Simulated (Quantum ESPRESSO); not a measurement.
# SrZrO3, cubic perovskite type, strained in the (001) plane: a series in biaxial strain in the plane, part 5 of 7

Aim: how the results for SrZrO3, cubic perovskite type, strained in the (001) plane change with biaxial strain in the plane.

Quantum ESPRESSO 7.5; plane-wave DFT, PBE, GBRV ultrasoft pseudopotentials.

So far. Step 2 (Variable-cell relaxation of the reference):  The last row is no step: it is a fresh SCF in the final cell with a new plane-wave basis, +1 meV from the row before. Step 3 (Variable-cell relaxation, -4 %):  The last row is no step: it is a fresh SCF in the final cell with a new plane-wave basis, -2 meV from the row before.

The structure was built from a prototype and need not be the compound's stable phase.

## 6. Relaxing cell and ions, -3 %

Contents of m1.relax.in:

```
&control
  prefix = 'm1.relax'
  outdir = './out'
  pseudo_dir = './pseudo'
  nstep = 40
  forc_conv_thr = 0.001
  calculation = 'vc-relax'
/
&system
  ibrav = 0
  nat = 5
  ntyp = 3
  ecutwfc = 50
  ecutrho = 250
  occupations = 'fixed'
/
&electrons
  conv_thr = 1e-10
  mixing_beta = 0.6
  electron_maxstep = 120
/
&ions
/
&cell
  cell_dofree = 'z'
  press_conv_thr = 0.3
/
ATOMIC_SPECIES
  Sr  87.6200  sr_pbe_v1.uspp.F.UPF
  O   15.9990  o_pbe_v1.2.uspp.F.UPF
  Zr  91.2240  zr_pbe_v1.uspp.F.UPF
CELL_PARAMETERS angstrom
  4.04631595750000 0.00000000000000 0.00000000000000
  0.00000000000000 4.04631595750000 0.00000000000000
  0.00000000000000 0.00000000000000 4.17145975000000
ATOMIC_POSITIONS crystal
  Sr  0.000000000000 0.000000000000 0.000000000000
  O   0.500000000000 0.500000000000 0.000000000000
  Zr  0.500000000000 0.500000000000 0.500000000000
  O   0.500000000000 0.000000000000 0.500000000000
  O   0.000000000000 0.500000000000 0.500000000000
K_POINTS automatic
  6 6 6 0 0 0
```

Started as:

```bash
$ OMP_NUM_THREADS=1 mpirun -n 4 pw.x -nk 4 -in m1.relax.in > m1.relax.out
```

The program printed:

```text
[banner, memory and clock lines left out]
Program PWSCF v.7.5 starts
[...]
Message from routine setup:
[...]
number of electrons       =        40.00
     number of Kohn-Sham states=           20
     kinetic-energy cutoff     =      50.0000  Ry
     charge density cutoff     =     250.0000  Ry
[...]
number of k points=    40
[...]
Dense  grid:    30775 G-vectors     FFT dimensions: (  40,  40,  40)
[...]
negative rho (up, down):  1.219E-01 0.000E+00
     Starting wfcs are   38 randomized atomic wfcs
[...]
negative rho (up, down):  1.247E-01 0.000E+00
[...]
estimated scf accuracy    <       1.75365062 Ry
[...]
negative rho (up, down):  1.264E-01 0.000E+00
[...]
estimated scf accuracy    <       1.75770502 Ry
[...]
negative rho (up, down):  1.279E-01 0.000E+00
[...]
estimated scf accuracy    <       0.02154766 Ry
[...]
negative rho (up, down):  1.284E-01 0.000E+00
[...]
estimated scf accuracy    <       0.05592293 Ry
[...]
negative rho (up, down):  1.290E-01 0.000E+00
[...]
estimated scf accuracy    <       0.00363179 Ry
[...]
negative rho (up, down):  1.293E-01 0.000E+00
[...]
estimated scf accuracy    <       0.00525227 Ry
[...]
negative rho (up, down):  1.291E-01 0.000E+00
[...]
estimated scf accuracy    <       0.00008276 Ry
[...]
negative rho (up, down):  1.292E-01 0.000E+00
[...]
estimated scf accuracy    <       0.00023102 Ry
[...]
negative rho (up, down):  1.292E-01 0.000E+00
[...]
estimated scf accuracy    <       0.00000650 Ry
[...]
negative rho (up, down):  1.292E-01 0.000E+00
[...]
estimated scf accuracy    <       0.00000196 Ry
[...]
negative rho (up, down):  1.292E-01 0.000E+00
[...]
estimated scf accuracy    <       0.00000087 Ry
[...]
negative rho (up, down):  1.292E-01 0.000E+00
[...]
estimated scf accuracy    <       0.00000035 Ry
[...]
negative rho (up, down):  1.292E-01 0.000E+00
[...]
estimated scf accuracy    <          1.4E-09 Ry
[...]
negative rho (up, down):  1.292E-01 0.000E+00
[...]
estimated scf accuracy    <          5.5E-09 Ry
[...]
negative rho (up, down):  1.292E-01 0.000E+00
[...]
estimated scf accuracy    <          1.1E-09 Ry
[...]
negative rho (up, down):  1.292E-01 0.000E+00
[...]
estimated scf accuracy    <          8.5E-10 Ry
[...]
negative rho (up, down):  1.292E-01 0.000E+00
[...]
highest occupied level (ev):     9.7422
!    total energy              =    -266.94268856 Ry
     estimated scf accuracy    <          5.5E-11 Ry
[...]
one-electron contribution =     -57.20269252 Ry
     hartree contribution      =      51.65609064 Ry
     xc contribution           =     -58.42453614 Ry
     ewald contribution        =    -202.97155053 Ry
     convergence has been achieved in  17 iterations
     negative rho (up, down):  1.292E-01 0.000E+00
[...]
Total force =     0.000000     Total SCF correction =     0.000000
[...]
negative rho (up, down):  1.292E-01 0.000E+00
[...]
negative rho (up, down):  1.293E-01 0.000E+00
[...]
negative rho (up, down):  1.293E-01 0.000E+00
[...]
estimated scf accuracy    <       0.00005850 Ry
[...]
negative rho (up, down):  1.293E-01 0.000E+00
[...]
estimated scf accuracy    <       0.00001862 Ry
[...]
negative rho (up, down):  1.293E-01 0.000E+00
[...]
estimated scf accuracy    <       0.00000577 Ry
[...]
negative rho (up, down):  1.293E-01 0.000E+00
[...]
estimated scf accuracy    <       0.00000025 Ry
[...]
negative rho (up, down):  1.293E-01 0.000E+00
[...]
estimated scf accuracy    <       0.00000010 Ry
[...]
negative rho (up, down):  1.293E-01 0.000E+00
[...]
estimated scf accuracy    <          8.7E-09 Ry
[...]
negative rho (up, down):  1.293E-01 0.000E+00
[...]
estimated scf accuracy    <          7.0E-09 Ry
[...]
negative rho (up, down):  1.293E-01 0.000E+00
[...]
estimated scf accuracy    <          2.1E-10 Ry
[...]
negative rho (up, down):  1.293E-01 0.000E+00
[...]
estimated scf accuracy    <          1.7E-10 Ry
[...]
negative rho (up, down):  1.293E-01 0.000E+00
[...]
highest occupied level (ev):     9.6432
!    total energy              =    -266.94361347 Ry
     estimated scf accuracy    <          6.0E-12 Ry
[...]
one-electron contribution =     -58.05597505 Ry
     hartree contribution      =      51.89274417 Ry
     xc contribution           =     -58.39786229 Ry
     ewald contribution        =    -202.38252030 Ry
     convergence has been achieved in  10 iterations
     negative rho (up, down):  1.293E-01 0.000E+00
[...]
Total force =     0.000000     Total SCF correction =     0.000000
[...]
negative rho (up, down):  1.293E-01 0.000E+00
[...]
negative rho (up, down):  1.293E-01 0.000E+00
[...]
negative rho (up, down):  1.293E-01 0.000E+00
[...]
estimated scf accuracy    <       0.00003579 Ry
[...]
negative rho (up, down):  1.293E-01 0.000E+00
[...]
estimated scf accuracy    <       0.00000861 Ry
[...]
negative rho (up, down):  1.293E-01 0.000E+00
[...]
estimated scf accuracy    <       0.00000242 Ry
[...]
negative rho (up, down):  1.293E-01 0.000E+00
[...]
estimated scf accuracy    <       0.00000011 Ry
[...]
negative rho (up, down):  1.293E-01 0.000E+00
[...]
estimated scf accuracy    <       0.00000005 Ry
[...]
negative rho (up, down):  1.293E-01 0.000E+00
[...]
estimated scf accuracy    <          3.8E-09 Ry
[...]
negative rho (up, down):  1.293E-01 0.000E+00
[...]
estimated scf accuracy    <          4.3E-09 Ry
[...]
negative rho (up, down):  1.293E-01 0.000E+00
[...]
estimated scf accuracy    <          8.9E-11 Ry
[...]
negative rho (up, down):  1.293E-01 0.000E+00
[...]
estimated scf accuracy    <          6.1E-11 Ry
[...]
negative rho (up, down):  1.293E-01 0.000E+00
[...]
estimated scf accuracy    <          1.5E-12 Ry
[...]
negative rho (up, down):  1.293E-01 0.000E+00
[...]
highest occupied level (ev):     9.5661
!    total energy              =    -266.94385276 Ry
     estimated scf accuracy    <          7.7E-14 Ry
[...]
one-electron contribution =     -58.73050604 Ry
     hartree contribution      =      52.08254369 Ry
     xc contribution           =     -58.37747349 Ry
     ewald contribution        =    -201.91841691 Ry
     convergence has been achieved in  11 iterations
     negative rho (up, down):  1.293E-01 0.000E+00
[...]
Total force =     0.000000     Total SCF correction =     0.000000
[...]
negative rho (up, down):  1.293E-01 0.000E+00
[...]
negative rho (up, down):  1.293E-01 0.000E+00
[...]
negative rho (up, down):  1.293E-01 0.000E+00
[...]
estimated scf accuracy    <       0.00000025 Ry
[...]
negative rho (up, down):  1.293E-01 0.000E+00
[...]
estimated scf accuracy    <       0.00000006 Ry
[...]
negative rho (up, down):  1.293E-01 0.000E+00
[...]
estimated scf accuracy    <       0.00000002 Ry
[...]
negative rho (up, down):  1.293E-01 0.000E+00
[...]
estimated scf accuracy    <          6.4E-10 Ry
[...]
negative rho (up, down):  1.293E-01 0.000E+00
[...]
estimated scf accuracy    <          3.6E-10 Ry
[...]
negative rho (up, down):  1.293E-01 0.000E+00
[...]
estimated scf accuracy    <          2.7E-11 Ry
[...]
negative rho (up, down):  1.293E-01 0.000E+00
[...]
estimated scf accuracy    <          3.0E-11 Ry
[...]
negative rho (up, down):  1.293E-01 0.000E+00
[...]
highest occupied level (ev):     9.5596
!    total energy              =    -266.94385428 Ry
     estimated scf accuracy    <          9.8E-13 Ry
[...]
one-electron contribution =     -58.78732306 Ry
     hartree contribution      =      52.09864043 Ry
     xc contribution           =     -58.37578445 Ry
     ewald contribution        =    -201.87938719 Ry
     convergence has been achieved in   8 iterations
     negative rho (up, down):  1.293E-01 0.000E+00
[...]
Total force =     0.000000     Total SCF correction =     0.000000
[...]
negative rho (up, down):  1.293E-01 0.000E+00
[...]
number of electrons       =        40.00
     number of Kohn-Sham states=           20
     kinetic-energy cutoff     =      50.0000  Ry
     charge density cutoff     =     250.0000  Ry
[...]
number of k points=    40
[...]
Dense  grid:    31241 G-vectors     FFT dimensions: (  40,  40,  45)
[...]
negative rho (up, down):  1.231E-01 0.000E+00
     Starting wfcs are   38 randomized atomic wfcs
[...]
negative rho (up, down):  1.262E-01 0.000E+00
[...]
estimated scf accuracy    <       1.72862723 Ry
[...]
negative rho (up, down):  1.279E-01 0.000E+00
[...]
estimated scf accuracy    <       1.75974687 Ry
[...]
negative rho (up, down):  1.297E-01 0.000E+00
[...]
estimated scf accuracy    <       0.01966605 Ry
[...]
negative rho (up, down):  1.303E-01 0.000E+00
[...]
estimated scf accuracy    <       0.05196268 Ry
[...]
negative rho (up, down):  1.311E-01 0.000E+00
[...]
estimated scf accuracy    <       0.00907708 Ry
[...]
negative rho (up, down):  1.313E-01 0.000E+00
[...]
estimated scf accuracy    <       0.00493457 Ry
[...]
negative rho (up, down):  1.311E-01 0.000E+00
[...]
estimated scf accuracy    <       0.00023425 Ry
[...]
negative rho (up, down):  1.312E-01 0.000E+00
[...]
estimated scf accuracy    <       0.00025637 Ry
[...]
negative rho (up, down):  1.312E-01 0.000E+00
[...]
estimated scf accuracy    <       0.00000381 Ry
[...]
negative rho (up, down):  1.312E-01 0.000E+00
[...]
estimated scf accuracy    <       0.00001386 Ry
[...]
negative rho (up, down):  1.312E-01 0.000E+00
[...]
estimated scf accuracy    <       0.00000052 Ry
[...]
negative rho (up, down):  1.312E-01 0.000E+00
[...]
estimated scf accuracy    <       0.00000025 Ry
[...]
negative rho (up, down):  1.312E-01 0.000E+00
[...]
estimated scf accuracy    <       0.00000003 Ry
[...]
negative rho (up, down):  1.312E-01 0.000E+00
[...]
estimated scf accuracy    <          2.8E-09 Ry
[...]
negative rho (up, down):  1.312E-01 0.000E+00
[...]
estimated scf accuracy    <          9.7E-10 Ry
[...]
negative rho (up, down):  1.312E-01 0.000E+00
[...]
estimated scf accuracy    <          3.8E-10 Ry
[...]
negative rho (up, down):  1.312E-01 0.000E+00
[...]
highest occupied level (ev):     9.5596
!    total energy              =    -266.94394056 Ry
     estimated scf accuracy    <          9.0E-13 Ry
[...]
one-electron contribution =     -58.78744773 Ry
     hartree contribution      =      52.09869973 Ry
     xc contribution           =     -58.37580537 Ry
     ewald contribution        =    -201.87938718 Ry
     convergence has been achieved in  17 iterations
     negative rho (up, down):  1.312E-01 0.000E+00
[...]
Total force =     0.000000     Total SCF correction =     0.000000
[...]
negative rho (up, down):  1.312E-01 0.000E+00
[...]
```

Elapsed: 78 s, on 4 MPI ranks of Arm Neoverse V1, shared host; peak memory 0.4 GiB; 5.2 min of CPU time.

Relaxation path:

| step | energy less that of the first step (eV) | largest force (eV/Å) | volume (Å³) |
| --- | --- | --- | --- |
| 1 | 0.0000 | 0.0000 | 68.30 |
| 2 | -0.0126 | 0.0000 | 68.87 |
| 3 | -0.0158 | 0.0000 | 69.32 |
| 4 | -0.0159 | 0.0000 | 69.36 |
| 5 | -0.0170 | 0.0000 | 69.36 |

| conventional cell, symmetrised | before | after | change |
| --- | --- | --- | --- |
| a (Å) | 4.046 | 4.046 | +0.0 % |
| b (Å) | 4.046 | 4.046 | +0.0 % |
| c (Å) | 4.171 | 4.236 | +1.6 % |
| volume (Å³/atom) | 13.66 | 13.87 | +1.6 % |

 The last row is no step: it is a fresh SCF in the final cell with a new plane-wave basis, -1 meV from the row before.

This step gave:

* free energy: -3631.9573 eV
* valence top, on the run's zero: 9.560 eV

## 7. Self-consistent run, -3 %

Contents of m1.scf.in:

```
&control
  prefix = 'm1.scf'
  outdir = './out'
  pseudo_dir = './pseudo'
  calculation = 'scf'
  tprnfor = .true.
/
&system
  ibrav = 0
  nat = 5
  ntyp = 3
  ecutwfc = 40
  ecutrho = 200
  occupations = 'fixed'
  nbnd = 24
/
&electrons
  conv_thr = 1e-09
  mixing_beta = 0.6
  electron_maxstep = 120
/
ATOMIC_SPECIES
  Sr  87.6200  sr_pbe_v1.uspp.F.UPF
  O   15.9990  o_pbe_v1.2.uspp.F.UPF
  Zr  91.2240  zr_pbe_v1.uspp.F.UPF
CELL_PARAMETERS angstrom
  4.04631595800000 0.00000000000000 0.00000000000000
  0.00000000000000 4.04631595800000 0.00000000000000
  0.00000000000000 0.00000000000000 4.23620355100000
ATOMIC_POSITIONS crystal
  Sr  0.000000000000 0.000000000000 0.000000000000
  O   0.500000000000 0.500000000000 0.000000000000
  Zr  0.500000000000 0.500000000000 0.500000000000
  O   0.500000000000 0.000000000000 0.500000000000
  O   0.000000000000 0.500000000000 0.500000000000
K_POINTS automatic
  6 6 6 0 0 0
```

Started as:

```bash
$ OMP_NUM_THREADS=1 mpirun -n 4 pw.x -nk 4 -in m1.scf.in > m1.scf.out
```

The program printed:

```text
[banner, memory and clock lines left out]
Program PWSCF v.7.5 starts
[...]
Message from routine setup:
[...]
number of electrons       =        40.00
     number of Kohn-Sham states=           24
     kinetic-energy cutoff     =      40.0000  Ry
     charge density cutoff     =     200.0000  Ry
[...]
number of k points=    40
[...]
Dense  grid:    22353 G-vectors     FFT dimensions: (  36,  36,  40)
[...]
negative rho (up, down):  1.235E-01 0.000E+00
     Starting wfcs are   38 randomized atomic wfcs
[...]
negative rho (up, down):  1.264E-01 0.000E+00
[...]
estimated scf accuracy    <       1.76018128 Ry
[...]
negative rho (up, down):  1.280E-01 0.000E+00
[...]
estimated scf accuracy    <       1.96290510 Ry
[...]
negative rho (up, down):  1.294E-01 0.000E+00
[...]
estimated scf accuracy    <       0.01710185 Ry
[...]
negative rho (up, down):  1.310E-01 0.000E+00
[...]
estimated scf accuracy    <       0.00991275 Ry
[...]
negative rho (up, down):  1.311E-01 0.000E+00
[...]
estimated scf accuracy    <       0.00107309 Ry
[...]
negative rho (up, down):  1.311E-01 0.000E+00
[...]
estimated scf accuracy    <       0.00037382 Ry
[...]
negative rho (up, down):  1.312E-01 0.000E+00
[...]
estimated scf accuracy    <       0.00002084 Ry
[...]
negative rho (up, down):  1.311E-01 0.000E+00
[...]
estimated scf accuracy    <       0.00000208 Ry
[...]
negative rho (up, down):  1.312E-01 0.000E+00
[...]
estimated scf accuracy    <       0.00000020 Ry
[...]
negative rho (up, down):  1.312E-01 0.000E+00
[...]
estimated scf accuracy    <       0.00000002 Ry
[...]
negative rho (up, down):  1.312E-01 0.000E+00
[...]
estimated scf accuracy    <          9.9E-09 Ry
[...]
negative rho (up, down):  1.312E-01 0.000E+00
[...]
highest occupied, lowest unoccupied level (ev):     9.5600   12.8789
!    total energy              =    -266.94285943 Ry
     estimated scf accuracy    <          6.2E-11 Ry
[...]
one-electron contribution =     -58.78633726 Ry
     hartree contribution      =      52.09832165 Ry
     xc contribution           =     -58.37545665 Ry
     ewald contribution        =    -201.87938717 Ry
     convergence has been achieved in  12 iterations
     negative rho (up, down):  1.312E-01 0.000E+00
[...]
Total force =     0.000000     Total SCF correction =     0.000000
[...]
```

It took 11 s on 4 MPI ranks; peak memory 0.32 GiB.

This step gave:

- free energy: -3631.9426 eV
- conduction bottom, on the run's zero: 12.88 eV
- gap by band count: 3.319 eV

## 8. Complex band structure, -3 %

Contents of m1.cbs.in:

```
&inputcond
  outdir = './out'
  prefixl = 'm1.scf'
  band_file = 'm1.cbs'
  ikind = 0
  ewind = 4.0
  epsproj = 1e-05
  nz1 = 7
  energy0 = 5.55
  denergy = -0.15
/
3
  0.00000000 0.00000000 1.00000000
  0.50000000 0.00000000 1.00000000
  0.50000000 0.50000000 1.00000000
45
```

Started as:

```bash
$ OMP_NUM_THREADS=1 mpirun -n 4 pwcond.x -in m1.cbs.in > m1.cbs.out
```

The program printed:

```text
[banner, memory and clock lines left out]
Program PWCOND v.7.5 starts
[citation notice left out]

[...]
./out/m1.scf.save/

[...]
negative rho (up, down):  1.312E-01 0.000E+00
     Reading collected, re-writing distributed wavefunctions

===== INPUT FILE containing the left lead =====

     GEOMETRY:

     lattice parameter (alat)  =       7.6464  a.u.
     the volume                =     468.0508 (a.u.)^3
     the cross section         =      58.4679 (a.u.)^2
     l of the unit cell        =       1.0469 (alat)
[...]
0.1885833  -0.0000000  -0.9000000
 Left moving states:
   k1(2pi/a)   k2(2pi/a)   E-Ef (eV)
   0.0281040   0.0000000  -0.9000000
  -0.1885833  -0.0000000  -0.9000000
  -0.1885833  -0.0000000  -0.9000000

---  E-Ef =   -1.0500000  k =    0.5000000   0.5000000
---  ie =         45  ik =          3
 Nchannels of the left tip =            3
 Right moving states:
   k1(2pi/a)   k2(2pi/a)   E-Ef (eV)
  -0.0751456   0.0000000  -1.0500000
   0.1485989  -0.0000000  -1.0500000
   0.1485989  -0.0000000  -1.0500000
 Left moving states:
   k1(2pi/a)   k2(2pi/a)   E-Ef (eV)
   0.0751456   0.0000000  -1.0500000
  -0.1485989  -0.0000000  -1.0500000
  -0.1485989  -0.0000000  -1.0500000

[...]
```

It took 2.3 min on 4 MPI ranks; peak memory 0.29 GiB.

K across = (0, 0) in the cell's reciprocal vectors; values within 0.0025 1/Å of each other count once, columns are sorted by size at each energy, a dash where no further value was kept. Table of Im kz of the slowest decaying states by energy, zero at the highest filled level of the SCF mesh:

| energy (eV) | decay 1 (Å⁻¹) | decay 2 (Å⁻¹) | decay 3 (Å⁻¹) |
| --- | --- | --- | --- |
| -1.05 | 0.216 | 0.413 | 0.658 |
| -0.75 | 0.252 | 0.341 | 0.449 |
| -0.45 | 0.38 | 0.406 | 0.475 |
| -0.15 | 0.122 | 0.217 | 0.447 |
| 0.00 | 0.152 | 0.284 | 0.462 |
| 0.15 | 0.174 | 0.313 | 0.474 |
| 0.45 | 0.209 | 0.341 | 0.492 |
| 0.90 | 0.245 | 0.354 | 0.507 |
| 1.20 | 0.261 | 0.352 | 0.51 |
| 1.50 | 0.274 | 0.343 | 0.508 |
| 1.80 | 0.283 | 0.327 | 0.503 |
| 2.10 | 0.289 | 0.305 | 0.494 |
| 2.40 | 0.274 | 0.292 | 0.481 |
| 2.70 | 0.232 | 0.291 | 0.464 |
| 3.00 | 0.172 | 0.287 | 0.443 |
| 3.30 | 0.041 | 0.278 | 0.363 |
| 3.60 | 0.262 | 0.385 | 0.418 |
| 4.05 | 0.219 | 0.26 | 0.32 |
| 4.35 | 0.169 | 0.258 | 0.351 |
| 4.65 | 0.066 | 0.161 | 0.292 |
| 4.95 | 0.193 | 0.362 | 0.462 |
| 5.25 | 0.344 | 0.471 | 0.705 |
| 5.55 | 0.326 | 0.467 | 0.688 |

(Continued in part 6 of 7.)

[Logs are printed without paths, hosts, clocks, repeated set-up lines and the standing remarks that a program may print on its own settings, such as how far it seeks lower states.]

[Hosts, paths, dates, database ids (printed as entryN), source tags and the programs' standing remarks are cut or masked in the printed files.]

[Maps of the electrostatic potential energy from the unnamed code leave out the sawtooth potential of an applied field or a dipole correction, so their vacuum need not be flat; planar profiles and work functions include it.]
